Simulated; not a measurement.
**2H-GdCl2 monolayer in a perpendicular field**

Aim: how the 2H-GdCl2 monolayer screens a field along its normal, and what the field does to its bands. A positive field points along +c.

Program: an electronic-structure code. Level of theory: plane-wave DFT, PBE-D3(BJ), built-in PAW. Results are calculated unless marked as measured.

### Step 1. Set-up

The cell holds 3 atoms: 2 Cl and 1 Gd. Cell: a = 3.818 Å, b = 3.818 Å, c = 38.574 Å, α = 90.0°, β = 90.0°, γ = 120.0°. Vacuum lies along c.

### Step 2. Relaxation

The starting cell is a guess, so the in-plane lattice and the atoms are relaxed first, with the slab cut off from its images along the normal.

input.yaml

```yaml
crystal:
  lattice:
    - [3.818496, 0.0, 0.0]
    - [-1.909248, 3.3069145402, 0.0]
    - [0.0, 0.0, 38.574281441]
  atoms:
    - { symbol: Cl, position: [0.3333333333, 0.6666666667, 0.4510777479] }
    - { symbol: Gd, position: [0.0, 0.0, 0.5], spin: 7.0 }
    - { symbol: Cl, position: [0.3333333333, 0.6666666667, 0.5489222521] }
  periodic: [true, true, false]
magnetization:
  spin_polarized: true
kpoints:
  mp_grid: { grid: [12, 12, 1] }
hamiltonian:
  xc: pbe
  dispersion: d3bj
scf:
  occupations: { method: fermi_dirac, width: 0.05 }
  convergence: { dr2_threshold: 1.0e-09 }
relax:
  f_tol: 0.004
  max_steps: 90
  cell: {}
output:
  write_potential: true
  write_density: true
  volumetric_format: npy
```

On the command line:

```sh
$ dft run input.yaml --threads 2 --pin off --max-ram 3072MiB --backend cpu --events-out ev --progress --plain --runs-dir out
```

Numbers of over 12 decimals in the logs are rounded to 6 here.

What it wrote:

```text
Warning: relax.cell: scf.convergence.dr2_threshold = 1e-9 eV is looser than the 1.58118741785e-10 eV advised for a relaxation that steers and ends on the stress (1e-10 eV for each atom of the cell: 3, times the square of relax.cell.stress_2d_tol = 0.05 N/m over 13.8 Å (the atoms' height at the walk's start and 5 Å past either face), 3.630e-2 GPa, over a crystal's default 0.05). What an SCF threshold leaves in a stress goes as its square root, and in the free energy as the threshold itself, and one threshold admits the most on a small cell: [figures from the program's tests cut] Set scf.convergence.dr2_threshold to 1.58118741785e-10 eV or tighter. [rest of the remark cut]
Engine: dft, aarch64-unknown-linux-gnu
Pseudopotentials: kind: paw
Pseudopotential: Cl, paw, valence charge 7, recommended cutoff 420 eV (normal), Cl.paw
Pseudopotential: Gd, paw, valence charge 18, recommended cutoff 420 eV (normal), Gd.paw
Functional definition: PBE
  parameter kappa = 0.804
  parameter beta = 0.066725
  exchange = pbe_x(kappa = kappa, mu = beta*pi^2/3)
  correlation = pbe_c(beta = beta)
Crystal: 3 atoms, lattice volume = 487.094 Å³
Basis set: ecut = 420 eV, 9525 PW (Γ), exchange–correlation on 54×54×540 points (8 copies of the dense FFT grid, shifted against one another)
Bands: 24, of which v1, the nominal top of the filled ones, is band 16 counted from 1 (15 counted from 0)
Symmetry: 12 space group operations
Space group: P-6m2 (ITA 187), of the structure as read, at distance tolerance 7.9e-5 Å
Magnetic group: BNS 187.209 (UNI 1439), of the structure as read, at distance tolerance 7.9e-5 Å
k-points: 19 of 144 (time reversal used)
Non-local potential: Cl, projectors of the file, l = 0: 2, l = 1: 2, l = 2: 2
Non-local potential: Gd, projectors of the file, l = 0: 3, l = 1: 2, l = 2: 2, l = 3: 3
PAW form: soft (Blöchl's): semilocal exchange-correlation on the pseudo side does not see the compensation charge
PAW one-centre angular grid: Cl, 110 points (default); XC on 64 Gauss nodes
PAW one-centre angular grid: Gd, 590 points (default); XC on 64 Gauss nodes
Initial density: superposition of atomic densities (neutral atoms: chi_scale 0, normalization atom)
Starting moments: Σ|m| = 7 μB on 1 of 3 sites
Initial wavefunctions: pseudopotential atomic-orbital guess
Functional: x = pbe(κ = 0.804, μ = 0.219515), c = pbe(β = 0.066725)
iter 1 solved again at ethr=2.78e-3 eV; its pass at ethr=3.10e-3 eV (dr2=8.89e-1 eV) is discarded
SCF iter   1: F=—  HF=-11497.818903 eV  |F-HF|=—  |Δ(HF+E_count)|=         —  Δρ=8.06e-3 (↑5.69e-3 ↓8.06e-3)  dr2=8.90e-1  dr2_m=9.85e-2  M=7.307 μB ∫|m|=7.321 μB  β_m=0.30  ethr=2.78e-3  ⟨swp⟩=1.0  Hψ=8121  notcnv=0
Mixer restart at iter 1: flushing history
preconditioner: auto → LDOS  [metal: Δε(μ)=0.009 eV  Ē_g=8.583 eV  σ=0.050 eV  W_gap=0.04  n_scr=20 (ndim 8)  ℏωp=8.2 eV  f_vac=0.803  D(μ)=6.59/eV (n_scr^D=18)]
spin=Collinear: LDOS preconditioning applied to the charge; magnetization (m = ρ↑ − ρ↓) channel mixes plain (no charge-response kernel on spin).
SCF iter   2: F=—  HF=-11497.664117 eV  |F-HF|=—  |Δ(HF+E_count)|=   1.55e-1  Δρ=6.00e-3 (↑3.45e-3 ↓6.00e-3)  dr2=3.70e-1  dr2_m=5.25e-2  M=7.370 μB ∫|m|=7.386 μB  β_m=0.53  ethr=2.78e-3  ⟨swp⟩=3.1  Hψ=1450  notcnv=0
SCF iter   3: F=—  HF=-11497.674566 eV  |F-HF|=—  |Δ(HF+E_count)|=   1.04e-2  Δρ=1.82e-3 (↑1.24e-3 ↓1.82e-3)  dr2=1.34e-2  dr2_m=6.58e-3  M=7.449 μB ∫|m|=7.481 μB  β_m=0.61  ethr=1.15e-3  ⟨swp⟩=4.8  Hψ=2538  notcnv=0
SCF iter   4: F=—  HF=-11497.732269 eV  |F-HF|=—  |Δ(HF+E_count)|=   5.77e-2  Δρ=1.16e-3 (↑1.16e-3 ↓1.15e-3)  dr2=4.10e-3  dr2_m=5.09e-3  M=7.539 μB ∫|m|=7.576 μB  β_m=0.81  ethr=4.18e-5  ⟨swp⟩=4.0  Hψ=2495  notcnv=0
SCF iter   5: F=—  HF=-11497.767985 eV  |F-HF|=—  |Δ(HF+E_count)|=         —  Δρ=1.26e-3 (↑1.26e-3 ↓6.94e-4)  dr2=5.40e-3  dr2_m=3.93e-3  M=7.636 μB ∫|m|=7.675 μB  β_m=0.81  ethr=1.28e-5  ⟨swp⟩=3.9  Hψ=2668  notcnv=0
Mixer restart at iter 5: flushing history
SCF iter   6: F=—  HF=-11497.769982 eV  |F-HF|=—  |Δ(HF+E_count)|=   2.00e-3  Δρ=9.64e-4 (↑5.58e-4 ↓9.64e-4)  dr2=1.56e-3  dr2_m=2.31e-3  M=7.694 μB ∫|m|=7.730 μB  β_m=0.90  ethr=1.28e-5  ⟨swp⟩=2.3  Hψ=1900  notcnv=0
SCF iter   7: F=—  HF=-11497.773966 eV  |F-HF|=—  |Δ(HF+E_count)|=   3.98e-3  Δρ=5.24e-4 (↑5.24e-4 ↓1.98e-4)  dr2=1.51e-3  dr2_m=4.19e-4  M=7.702 μB ∫|m|=7.742 μB  β_m=0.95  ethr=4.88e-6  ⟨swp⟩=3.0  Hψ=2295  notcnv=0
SCF iter   8: F=—  HF=-11497.774458 eV  |F-HF|=—  |Δ(HF+E_count)|=   4.92e-4  Δρ=3.71e-5 (↑3.71e-5 ↓3.52e-5)  dr2=2.13e-5  dr2_m=1.42e-6  M=7.748 μB ∫|m|=7.787 μB  β_m=0.98  ethr=4.72e-6  ⟨swp⟩=2.1  Hψ=1797  notcnv=0
SCF iter   9: F=—  HF=-11497.774463 eV  |F-HF|=—  |Δ(HF+E_count)|=   5.21e-6  Δρ=3.15e-5 (↑2.98e-5 ↓3.15e-5)  dr2=1.42e-5  dr2_m=1.27e-6  M=7.748 μB ∫|m|=7.787 μB  β_m=0.88  ethr=6.67e-8  ⟨swp⟩=3.9  Hψ=2493  notcnv=0
SCF iter  10: F=—  HF=-11497.774464 eV  |F-HF|=—  |Δ(HF+E_count)|=   1.46e-6  Δρ=1.63e-5 (↑7.44e-6 ↓1.63e-5)  dr2=1.67e-6  dr2_m=2.00e-7  M=7.749 μB ∫|m|=7.788 μB  β_m=0.89  ethr=4.45e-8  ⟨swp⟩=2.9  Hψ=1930  notcnv=0
SCF iter  11: F=—  HF=-11497.774466 eV  |F-HF|=—  |Δ(HF+E_count)|=   1.68e-6  Δρ=8.06e-6 (↑8.06e-6 ↓5.57e-6)  dr2=8.28e-7  dr2_m=1.19e-7  M=7.749 μB ∫|m|=7.788 μB  β_m=0.86  ethr=5.23e-9  ⟨swp⟩=3.3  Hψ=1992  notcnv=0
SCF iter  12: F=—  HF=-11497.774466 eV  |F-HF|=—  |Δ(HF+E_count)|=   1.98e-7  Δρ=2.70e-6 (↑1.96e-6 ↓2.70e-6)  dr2=9.26e-8  dr2_m=5.96e-9  M=7.749 μB ∫|m|=7.788 μB  β_m=0.89  ethr=2.59e-9  ⟨swp⟩=2.7  Hψ=1671  notcnv=0
SCF iter  13: F=—  HF=-11497.774466 eV  |F-HF|=—  |Δ(HF+E_count)|=   1.21e-7  Δρ=1.71e-6 (↑1.71e-6 ↓1.40e-6)  dr2=2.41e-8  dr2_m=7.67e-9  M=7.749 μB ∫|m|=7.788 μB  β_m=0.75  ethr=2.89e-10  ⟨swp⟩=2.9  Hψ=1954  notcnv=0
SCF iter  14: F=—  HF=-11497.774466 eV  |F-HF|=—  |Δ(HF+E_count)|=   2.80e-8  Δρ=8.06e-7 (↑8.06e-7 ↓3.66e-7)  dr2=4.35e-9  dr2_m=1.11e-9  M=7.749 μB ∫|m|=7.788 μB  β_m=0.57  ethr=7.52e-11  ⟨swp⟩=2.8  Hψ=1883  notcnv=0
SCF iter  15: F=—  HF=-11497.774466 eV  |F-HF|=—  |Δ(HF+E_count)|=   1.42e-9  Δρ=1.64e-7 (↑8.68e-8 ↓1.64e-7)  dr2=1.39e-10  dr2_m=2.70e-11  M=7.749 μB ∫|m|=7.788 μB  β_m=0.78  ethr=1.36e-11  ⟨swp⟩=2.6  Hψ=1818  notcnv=0
SCF iter  16: F=—  HF=-11497.774466 eV  |F-HF|=—  |Δ(HF+E_count)|=   1.46e-9  Δρ=5.07e-8 (↑3.43e-8 ↓5.07e-8)  dr2=1.33e-11  dr2_m=4.17e-12  M=7.749 μB ∫|m|=7.788 μB  β_m=0.88  ethr=1.00e-12  ⟨swp⟩=3.2  Hψ=2086  notcnv=0
[...]
SCF iter   8: F=—  HF=-11497.952661 eV  |F-HF|=—  |Δ(HF+E_count)|=   8.60e-8  Δρ=1.23e-6 (↑1.23e-6 ↓1.09e-6)  dr2=1.24e-8  dr2_m=4.02e-9  M=7.762 μB ∫|m|=7.821 μB  β_m=0.77  ethr=1.13e-10  ⟨swp⟩=3.3  Hψ=2168  notcnv=0
SCF iter   9: F=—  HF=-11497.952661 eV  |F-HF|=—  |Δ(HF+E_count)|=   3.20e-8  Δρ=6.98e-7 (↑6.98e-7 ↓3.11e-7)  dr2=3.65e-9  dr2_m=7.44e-10  M=7.763 μB ∫|m|=7.821 μB  β_m=0.66  ethr=3.89e-11  ⟨swp⟩=2.7  Hψ=1892  notcnv=0
SCF iter  10: F=-11497.952661 eV  HF=-11497.952661 eV  |F-HF|=6.33e-10  |Δ(HF+E_count)|=   2.78e-9  Δρ=3.40e-7 (↑9.29e-8 ↓3.40e-7)  dr2=3.28e-10  dr2_m=1.68e-10  M=7.763 μB ∫|m|=7.821 μB  ethr=3.13e-12  ⟨swp⟩=9.4  Hψ=7572  notcnv=0
SCF 3 converged in 10 iterations: F = -11497.952661 eV  dr2 = 3.28e-10
relax step   3: F+E_penalty+E_count = -11497.95266093 eV  Δ(F+E_penalty+E_count) = -6.614e-3 eV  max|allowed force component| = 2.787e-2 eV/Å  Δτ_max = 0.0355 Å  P = -0.339 N/m  Ω = 479.927 Å³  energy of the carried Pulay correction = +9.658e-5 eV  fix = [c, alpha, beta]  reactions: c -0.000 N/m  (10 SCF iters, accepted)
[...]
relax step   4: F+E_penalty+E_count = -11497.95392555 eV  Δ(F+E_penalty+E_count) = -1.265e-3 eV  max|allowed force component| = 1.329e-2 eV/Å  Δτ_max = 0.0033 Å  P = -0.135 N/m  Ω = 476.406 Å³  energy of the carried Pulay correction = +1.446e-4 eV  fix = [c, alpha, beta]  reactions: c -0.000 N/m  (11 SCF iters, accepted)
[...]
relax step   5: F+E_penalty+E_count = -11497.95417177 eV  Δ(F+E_penalty+E_count) = -2.462e-4 eV  max|allowed force component| = 2.470e-4 eV/Å  Δτ_max = 0.0014 Å  P = +0.002 N/m  Ω = 474.230 Å³  energy of the carried Pulay correction = +1.744e-4 eV  fix = [c, alpha, beta]  reactions: c +0.000 N/m  (9 SCF iters, accepted)
Initial wavefunctions: pseudopotential atomic-orbital guess (no wavefunctions were taken with the density)
iter 1 solved again at ethr=5.79e-7 eV; its pass at ethr=3.10e-3 eV (dr2=1.85e-4 eV) is discarded
SCF iter   1: F=—  HF=-11497.953983 eV  |F-HF|=—  |Δ(HF+E_count)|=         —  Δρ=6.86e-6 (↑3.82e-6 ↓6.86e-6)  dr2=1.76e-8  dr2_m=1.04e-7  M=7.778 μB ∫|m|=7.835 μB  β_m=0.65  ethr=5.79e-7  ⟨swp⟩=6.0  Hψ=11054  notcnv=0
eigensolver tolerance schedule: the retry pair's looser diagonalisation over-reported the residual by 10556.85 of it (diagonalisation noise at an unbounded share of the residual, at the tolerance the schedule requests for it); recorded, not acted on — ethr = c·dr2/N_el stays at c = 1.0e-1
preconditioner: auto → LDOS  [metal: Δε(μ)=0.051 eV  Ē_g=8.711 eV  σ=0.050 eV  W_gap=0.24  n_scr=20 (ndim 8)  ℏωp=8.4 eV  f_vac=0.817  D(μ)=2.88/eV (n_scr^D=12)]
spin=Collinear: LDOS preconditioning applied to the charge; magnetization (m = ρ↑ − ρ↓) channel mixes plain (no charge-response kernel on spin).
SCF iter   2: F=—  HF=-11497.954003 eV  |F-HF|=—  |Δ(HF+E_count)|=   2.09e-5  Δρ=2.67e-6 (↑1.62e-6 ↓2.67e-6)  dr2=5.68e-9  dr2_m=1.67e-8  M=7.778 μB ∫|m|=7.836 μB  β_m=0.65  ethr=5.49e-11  ⟨swp⟩=6.4  Hψ=3851  notcnv=0
SCF iter   3: F=—  HF=-11497.954003 eV  |F-HF|=—  |Δ(HF+E_count)|=   2.22e-8  Δρ=3.48e-7 (↑2.63e-7 ↓3.48e-7)  dr2=7.03e-10  dr2_m=2.03e-10  M=7.778 μB ∫|m|=7.835 μB  β_m=0.62  ethr=1.77e-11  ⟨swp⟩=2.6  Hψ=1689  notcnv=0
SCF iter   4: F=—  HF=-11497.954003 eV  |F-HF|=—  |Δ(HF+E_count)|=   1.42e-9  Δρ=8.68e-8 (↑8.68e-8 ↓5.36e-8)  dr2=3.05e-11  dr2_m=4.63e-12  M=7.778 μB ∫|m|=7.835 μB  β_m=0.62  ethr=2.20e-12  ⟨swp⟩=3.1  Hψ=2037  notcnv=0
SCF iter   5: F=-11497.954003 eV  HF=-11497.954003 eV  |F-HF|=1.40e-10  |Δ(HF+E_count)|=  2.71e-10  Δρ=9.70e-8 (↑3.85e-8 ↓9.70e-8)  dr2=2.84e-11  dr2_m=1.36e-11  M=7.778 μB ∫|m|=7.835 μB  ethr=1.00e-12  ⟨swp⟩=11.2  Hψ=7149  notcnv=0
SCF 6 converged in 5 iterations: F = -11497.954003 eV  dr2 = 2.84e-11
relax step   6: F+E_penalty+E_count = -11497.95400338 eV  Δ(F+E_penalty+E_count) = +1.684e-4 eV  max|allowed force component| = 2.721e-4 eV/Å  Δτ_max = 0.0000 Å  P = +0.002 N/m  Ω = 474.230 Å³  fix = [c, alpha, beta]  reactions: c +0.000 N/m  stress off target by 1.59e-3 N/m on what of the cell is left free  SCF on the basis re-selected at this cell (its energy is not comparable with the rows above)  (5 SCF iters)
basis re-selected at this cell: Δ(F+E_penalty+E_count) = +1.684e-4 eV, ΔP = -0.001 N/m vs the last step (what re-selecting the basis moved, of the pressure what is left beyond the Pulay correction that the steps carried, after the strain that the cell walked since its last selection, with what the two solves' SCF thresholds leave and, on support functions, any second-order correction that the steps lacked; it is no m [...]
WARN: The output density's exchange-correlation potential varies sharply where the density is thin. Do not read a vacuum level from v_tot or v_xc, or from such a field of the output density. On a cell that repeats whose density bears no net charge and no dipole along the vacuum's axis use v_es (v_loc + v_h of the components); under efield.dipole_correction with no amplitude use v_es + v_field, which holds any externa [...]
SCF converged after 5 iterations
Magnetization: 7.7782 μB (19.8891 up, 12.1109 down)
Absolute magnetization: 7.8344 μB (∫|ρ↑−ρ↓|, with the PAW one-centre terms)
Spin contamination: 0.0119 ħ² per cell (⟨S²⟩ above its minimum at these occupations)
Per-site moments (μB) at R_I (Å): [(0.010522, 1.146680), (7.116487, 1.146680), (0.010522, 1.146680)]
Free energy (F): -11497.954003 eV
Harris-Foulkes:  -11497.954003 eV  (|F-HF|=1.40e-10)
Internal energy: -11497.923301 eV  (E = F + TS)
E sigma→0 (E₀):  -11497.938652 eV
Entropy (-TS):   -0.030703 eV (-10.234 meV/atom)
Fermi energy:    -4.310096 eV
--- Per-component energies (eV) ---
  E_band       = -520.377221
  E_kinetic    = 726.184719
  E_local      = -64486.339275  (includes V_loc(G=0)·N_el)
  E_nonlocal   = 348.286083
  E_hartree    = 31744.191539
  E_xc         = -448.294690
  E_vxc        = -498.051085  (∫ρ·V_xc dr)
  E_paw        = -7769.123093  (= ΣΔE_a)
  E_vpaw       = -98.841223  (= ΣTr[D̂ρ^β])
  E_aug_tail   = 0.000181  (compensation charges beyond the density's cutoff)
  E_ewald      = 28387.769943
  E_disp       = -0.598707  (pairwise vdW)
  E_smearing   = -0.030703  (= −TS)
  E_closure    = -0.000000  (closes the sum)
  Σ components = -11497.954003   (vs F -11497.954003, Δ=0.00e0)
--- Forces (eV/Å), atoms counted from 1 ---
  atom   1  Cl    -0.00000000    -0.00000000    -0.00027213
  atom   2  Gd    -0.00000000    -0.00000000     0.00000000
  atom   3  Cl    -0.00000000    -0.00000000     0.00027213
  max |Σ_I F_I| component: 2.04e-16 eV/Å
--- 2D stress c σ (N/m, compression-positive) ---
        0.001595      -0.000000       0.000000
        0.000000       0.001595       0.000000
        0.000000       0.000000       0.000000
  P = ½ c Tr σ = 0.0016 N/m
--- Band table (eV; the first three rows and the last of 38) ---
  k-point 0 ↑: bands = [... 12 lower, -9.2943, -9.2222, -8.7879, -8.7879, -8.4927, -8.3556, -8.3556, -4.1130, ... 4 higher]
  k-point 1 ↑: bands = [... 12 lower, -9.2800, -9.2333, -8.9078, -8.7584, -8.5585, -8.4068, -8.3759, -4.1752, ... 4 higher]
  k-point 2 ↑: bands = [... 12 lower, -9.2570, -9.2518, -9.1180, -8.7350, -8.6899, -8.5411, -8.4298, -4.3814, ... 4 higher]
  k-point 18 ↓: bands = [... 12 lower, -4.1405, -4.1285, -4.1284, -4.1235, -4.0510, -4.0042, -3.9733, -2.3767, ... 4 higher]
  the weakly bound empty levels are not read free of the cell's end (no_gap_told)
--- Relaxed structure (5 steps of the walk, 5 accepted, 1 SCFs on fresh bases) ---
  F+E_penalty+E_count = -11497.95400338 eV   max|allowed force component| = 2.721e-4 eV/Å   (the final SCF, on the basis selected at the relaxed cell)
  cell:  # Å, volume = 474.2301 Å³
    - [3.767735, -5.6356156310470955e-18, 0.0]
    - [-1.883867, 3.262954, 0.0]
    - [0.0, 0.0, 38.574281441]
  atoms:
    - { symbol: Cl, position: [0.333333, 0.666667, 0.455132] }
    - { symbol: Gd, position: [0, -2.878355989888597e-17, 0.500000] }
    - { symbol: Cl, position: [0.333333, 0.666667, 0.544868] }
```

It took 4.8 min on 2 threads of Arm Neoverse N1, shared host; peak memory 0.87 GiB.

Relaxation path:

| step | energy less that of the first step (eV) | largest force component (eV/Å) | volume (Å³) |
| --- | --- | --- | --- |
| 1 | 0.0000 | 0.9265 | 487.09 |
| 2 | -0.1716 | 0.1594 | 484.42 |
| 3 | -0.1782 | 0.0279 | 479.93 |
| 4 | -0.1795 | 0.0133 | 476.41 |
| 5 | -0.1797 | 0.0002 | 474.23 |
| 6* | -0.1795 | 0.0003 | 474.23 |

Relaxation steps marked * repeat the geometry before them on a plane-wave basis chosen anew for their cell, so energy and pressure can jump there.

Forces are held to the 12 operations that the run works with; a distortion that breaks them can't arise in this run.

| cell as run | before | after | change |
| --- | --- | --- | --- |
| a (Å) | 3.818 | 3.768 | -1.3 % |
| b (Å) | 3.818 | 3.768 | -1.3 % |

The atoms that moved most (Å, along periodic axes as changes of fractional coordinates times the final cell, across vacuum about the mean position):

| atom | dx | dy | dz | length |
| --- | --- | --- | --- | --- |
| Cl3 | 0.000 | 0.000 | -0.156 | 0.156 |
| Cl1 | 0.000 | 0.000 | 0.156 | 0.156 |

The relaxed structure:

```xyz
3
Lattice="3.7677 0.0000 0.0000 -1.8839 3.2630 0.0000 0.0000 0.0000 38.5743" Properties=species:S:1:pos:R:3
Cl    0.0000    2.1753   17.5564
Gd    0.0000    0.0000   19.2871
Cl    0.0000    2.1753   21.0179
```

Numbers from this step:

* energy at zero smearing: -11497.9387 eV
* total moment: 7.778 μB
* site moments: 0.01052, 7.116, 0.01052 μB

Site moment by atom:

| atom | site moment (μB) |
| --- | --- |
| Cl1 | 0.01 |
| Gd2 | 7.12 |
| Cl3 | 0.01 |

The lattice constant a goes from 3.818 to 3.768 Å.

(Continued in part 2 of 2.)

[Logs are printed without paths, hosts, clocks, repeated set-up lines and the standing remarks that a program may print on its own settings, such as how far it seeks lower states.]

[Hosts, paths, dates, database ids (printed as entryN), source tags and the programs' standing remarks are cut or masked in the printed files.]

[Maps of the electrostatic potential energy from the program leave out the sawtooth potential of an applied field or a dipole correction, so their vacuum need not be flat; planar profiles and work functions include it.]
